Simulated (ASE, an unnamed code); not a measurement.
# Relaxing antifluorite-type Li2S, displaced supercell (96 atoms), part 2 of 2

How does antifluorite-type Li2S, displaced supercell (96 atoms) relax, and what do bonds, charges and levels look like afterwards?

unnamed code; Kohn-Sham DFT, LDA, PAW (set soft_2), plane waves.

The cell: 32 S and 64 Li. The Brillouin zone is sampled at Γ only, in a cell whose shortest periodic width is 11 Å.

So far. Step 3 (Cell and atoms relaxed): The relaxation changed the energy by -52.3 meV/atom, and atoms moved by 0.15 Å r.m.s., 0.28 Å at most.

**5. Single point at the relaxed geometry**

The electronic structure is read at the final geometry, in a run of its own.

The input, input.yaml:

```yaml
crystal:
  lattice:
    - [11.14122, -6.0e-05, -7.0e-05]
    - [-6.0e-05, 11.14124, 2.0e-05]
    - [-7.0e-05, 2.0e-05, 11.14119]
  atoms:
    - { symbol: S, position: [0.99929, 0.00072, 0.99907] }
    - { symbol: Li, position: [0.1243, 0.12574, 0.12405] }
    - { symbol: Li, position: [0.37433, 0.37577, 0.3741] }
    - { symbol: S, position: [0.99932, 0.25072, 0.24906] }
    [... 86 atom lines left out ...]
    - { symbol: S, position: [0.74933, 0.50073, 0.74905] }
    - { symbol: Li, position: [0.87431, 0.62574, 0.87405] }
    - { symbol: Li, position: [0.62431, 0.87569, 0.62403] }
    - { symbol: S, position: [0.74931, 0.75069, 0.49905] }
    - { symbol: Li, position: [0.87431, 0.87569, 0.62406] }
    - { symbol: Li, position: [0.62432, 0.62572, 0.87406] }
kpoints:
  mp_grid: { grid: [1, 1, 1] }
hamiltonian:
  xc: lda
scf:
  occupations: { method: gaussian, width: 0.025 }
output:
  forces: true
  stress: true
  populations: true
  dos:
    method: { smearing: { sigma: 0.08 } }
    de: 0.1
    projected: { site_lists: { Li: [Li], S: [S] } }
  eigenvalues: true
  write_density: true
  write_potential: true
  volumetric_format: npy
  elf: true
```

Command:

```sh
dft run input.yaml --threads 4 --pin off --max-ram 8192MiB --backend cpu --events-out ev --progress --plain --runs-dir out
```

The job ended after 8.9 s (4 threads of Intel Xeon Platinum 8488C (Sapphire Rapids), shared host; peak memory 1.4 GiB; 33 s of CPU time).

Read from the output:

| Property | Result |
| --- | --- |
| free energy | -40865.4165 eV |
| free energy per atom | -425.6814 eV/atom |
| SCF cycles | 7 |
| pressure | 0.0004587 GPa |
| r.m.s. force component | 0.00031 eV/Å |
| longest force | 0.00102 eV/Å |
| Fermi energy | 4.201 eV |
| gap (highest filled to lowest empty level) | 3.11 eV |
| spilling of the projection | 0.01316 |

Löwdin charges by element (they lack the spilled electrons, 0.053 e an atom on average):

```tsv
element	coordination	atoms	mean charge (e)	spread	least	most
Li	all	64	0.645	0	0.645	0.645
S	all	32	-1.13	0	-1.13	-1.13
```

Density of states as counts of states in windows of 1 eV (from the Fermi level), total and the larger projections:

```tsv
from (eV)	to (eV)	total	S p	Li s	S s
-18	-13	0.0	0.0	0.0	0.0
-13	-12	63.6	0.0	9.9	53.4
-12	-11	0.5	0.0	0.0	0.4
-11	-5	0.0	0.0	0.0	0.0
-5	-4	30.0	22.9	5.7	0.7
-4	-3	85.2	75.1	7.7	0.5
-3	-2	70.7	67.3	0.9	0.4
-2	-1	6.1	6.0	0.0	0.0
-1	1	0.0	0.0	0.0	0.0
1	2	6.0	0.0	0.0	0.0
2	3	2.1	0.0	1.1	0.9
3	4	23.9	2.0	3.9	1.8
4	5	62.3	0.4	13.2	1.1
```

The curve was stored every 0.100 eV, coarse against its broadening of 0.08 eV, so these counts are rough.

The stored curve holds about 256 of the 384 electrons; the rest, give or take the few that broadening carries across the Fermi level, lie in deeper levels below its range.

The levels nearest the highest filled one (over half full), pooled over k-points and spins:

```tsv
level less the highest filled one (eV)	occupation
-0.577	2
-0.577	2
-0.577	2
-1.0e-4	2
0	2
0	2
3.11	0
3.11	0
3.11	0
4.40	0
4.71	0
4.71	0
```

ELF in the ac plane at fractional y = 0.126, with atoms of Li within 0.2 Å of it. It is the smooth field of the valence electrons, not physical close to the nuclei.

Ten even steps from '_' (0.39 × 1e-1) to '@' (9.39 × 1e-1), each cell a mean:
```
**++::____::++****++::____::++****==..____--******--____..==**
--::__..::__..----..__::..__::----..__::..__--==--__..::__..--
..__::@@@@==________==@@@@::__..____**@@%%____..____%%@@**____
..__..**%%::__....__::##**..__....__==%%++____....__++%%==__..
++--..______--++++--______..--++==::______..==++==..______::==
##**--..__::++****++::__..--**##**++::__..==******==..__::++**
**++::____::++****++::____::++****==..____--******--____..==**
==::__..::__..----..__::..__::==--..__::..__::----__..::__..--
..__::@@@@==________==@@@@::__..____**@@%%____..____%%@@**____
..__..**%%::__....__::####..__....__--%%++__......__++%%==__..
++--..______--++++--______..--++==::______..==++==..______::==
****--..__::++****++::__..--******++::__..==**##**==..__::++**
**++::____::++****++::____::++****==..____--******--____..==**
--::__..::__..----..__::..__::----..__::..__--==--__..::__..--
..__::@@@@==________==@@@@::__..____**@@%%____..____%%@@**____
..__..**%%::__....__::##**..__....__--%%++____....__++%%==__..
++--..______--++++--______..--++==::______..==++==..______::==
##**--..__::++****++::__..--**##**++::__..==******==..__::++**
**++::____::++****++::____::++****==..____--******--____..==**
==::__..::__..----..__::..__::==--..__::..__::----__..::__..--
..__::@@@@==________==@@@@::__..____**@@%%____..____%%@@**____
..__..**%%::__....__::##**..__....__--%%++__......__++%%==__..
++--..______--++++--______..--++==::______..==++==..______::==
****--..__::++****++::__..--******++::__..==**##**==..__::++**
```
Columns run along a (11.1 Å), rows up along c (11.1 Å). Atoms in or near the plane, at fractional coordinates: Li at (0.12, 0.12), Li at (0.37, 0.12), Li at (0.37, 0.37), Li at (0.12, 0.37), Li at (0.12, 0.62), Li at (0.37, 0.62), Li at (0.37, 0.87), Li at (0.12, 0.87), Li at (0.62, 0.12), Li at (0.87, 0.12), Li at (0.87, 0.37), Li at (0.62, 0.37), Li at (0.62, 0.62), Li at (0.87, 0.62) and more.

Valence density in the ac plane at fractional y = 0.126, with atoms of Li within 0.2 Å of it. It is the smooth field of the valence electrons, not physical close to the nuclei.

Ten steps, logarithmic in the rise over the least value, from '_' (0.1 e/Å³) to '@' (6.3 e/Å³), each cell a mean:
```
....________........________........________......________....
____..==++..________..++==..________::++--__________--++--____
____==@@@@**________**@@@@++______..##@@%%::______::%%@@##..__
____--%%%%==________==%%%%--______..**%%##..______..##%%**..__
....__....____....____....__......____....__......__....____..
....________........________........______..........______....
....________........________........________......________....
____..==++..________..++==..________::++--__________--++--____
____==@@@@**________**@@@@++______..##@@%%::______::%%@@##..__
____--%%%%==________==%%%%--______..**%%##..______..##%%**..__
..____....____....____....____....____....__......__....____..
....________........________........______..........______....
....________........________........________......________....
____..==++..________..++==..________::++--__________--++--____
____==@@@@**________**@@@@++______..##@@%%::______::%%@@##..__
____--%%%%==________==%%%%--______..**%%##..______..##%%**..__
....__....____....____....__......____....__......__....____..
....________........________........______..........______....
....________........________........________......________....
____..==++..________..++==..________::++--__________--++--____
____==@@@@**________**@@@@++______..##@@%%::______::%%@@##..__
____--%%%%==________==%%%%--______..**%%##..______..##%%**..__
..____....____....____....____....____....__......__....____..
....________........________........______..........______....
```
Columns run along a (11.1 Å), rows up along c (11.1 Å). Atoms in or near the plane, at fractional coordinates: Li at (0.12, 0.12), Li at (0.37, 0.12), Li at (0.37, 0.37), Li at (0.12, 0.37), Li at (0.12, 0.62), Li at (0.37, 0.62), Li at (0.37, 0.87), Li at (0.12, 0.87), Li at (0.62, 0.12), Li at (0.87, 0.12), Li at (0.87, 0.37), Li at (0.62, 0.37), Li at (0.62, 0.62), Li at (0.87, 0.62) and more.

Mean Löwdin charges: Li +0.64, S -1.13 e (they miss 1.3 % of the electrons, so they add up to more than the cell's charge).

The surroundings of Li71, picked at random, nearest first, numbered as they follow in the input and with coordinates relative to it.

```tsv
atom	x	y	z	distance (Å)	bonds	Löwdin charge (e)
Li71	0.00	0.00	0.00	0.00	4	0.64
S16	1.39	-1.39	1.39	2.41	8	-1.13
S70	-1.39	-1.39	-1.39	2.41	8	-1.13
S37	1.39	1.39	-1.39	2.41	8	-1.13
S91	-1.39	1.39	1.39	2.41	8	-1.13
Li21	2.78	0.00	0.00	2.78	4	0.64
Li63	0.00	0.00	2.79	2.79	4	0.64
Li90	0.00	2.79	0.00	2.79	4	0.64
Li51	0.00	0.00	-2.79	2.79	4	0.64
Li69	-2.79	0.00	0.00	2.79	4	0.64
Li66	0.00	-2.79	0.00	2.79	4	0.64
```

The column of bonds counts only the pairs Li-S within 2.83 Å; other neighbours, such as metal atoms beside each other in a compound, aren't counted, and periodic images can show an atom twice.

**6. A run with a doubtful setting**

A doubtful change is made on purpose, to see how the program answers.

input.yaml, the sections that differ from step 5:

```yaml
crystal:
  lattice:
    - [7.994, 0.0, 0.0]
    - [0.0, 7.994, 0.0]
    - [0.0, 0.0, 7.994]
  atoms:
    [... the 96 atom lines of step 2 ...]
scf:
  occupations: { method: gaussian, width: 0.025 }
  max_iter: 75
output:
  forces: true
# kpoints, hamiltonian: as in step 5
```

Wall time 2.7 s (4 threads); peak memory 0.77 GiB.

The SCF closed, but on a changed input, so its numbers are not taken as the system's.

The fault in the input: a lattice far too small (crystal.lattice = [[7.994, 0.0, 0.0], [0.0, 7.994, 0.0], [0.0, 0.0, 7.994]]). The fix is to restore the lattice.

How far it lies from the reference, the single point at the start:

```
r.m.s. difference of force components : 2958 meV/Å
longest difference of force vectors   : 13820 meV/Å
force difference over r.m.s. force    : 769.6 %
```

**7. Outcome**

```
energy change in the relaxation                  : -52.27 meV/atom
r.m.s. displacement                              : 0.149 Å
largest displacement                             : 0.28 Å
free energy per atom                             : -425.6814 eV/atom
density                                          : 1.765 g/cm³
pressure                                         : 0.0004587 GPa
r.m.s. force component                           : 0.00031 eV/Å
gap (highest filled to lowest empty level) : 3.11 eV
wall time of the 4 DFT runs                      : 47 s
```

What this shows: Relaxation lowers the energy by 52.3 meV/atom and moves atoms by 0.15 Å r.m.s.; the r.m.s. force component goes from 0.38 to 3.1e-4 eV/Å, the pressure goes from -2.0 to 4.6e-4 GPa, and the gap from 3.01 to 3.11 eV. Displacements are taken in the final cell, so they leave out its strain. By the final cutoffs no bond was broken or made. The r.m.s. move is of the size of the random displacements put into the start (0.156 Å r.m.s. in three dimensions). The cell shrank by 7.1 % in volume. From the first step to the last the energy fell by 5.018 eV, across changes of basis, and the largest move was 0.28 Å (Li93). The Li-S bonds go from 2.479 Å (spread 0.128) to 2.412 Å (spread 0.000). With the cutoffs above, all Li atoms have 4 and all S atoms have 8 bonded neighbours. Between filled and empty levels lie 3.11 eV at Γ alone; the mesh holds the band edges only if they fold onto it, so the gap at this level can be narrower or closed, while local or semilocal functionals tend to narrow gaps against experiment.

[Logs are printed without paths, hosts, clocks, repeated set-up lines and the standing remarks that a program may print on its own settings, such as how far it seeks lower states.]

[Hosts, paths, dates, database ids (printed as entryN), source tags and the programs' standing remarks are cut or masked in the printed files.]
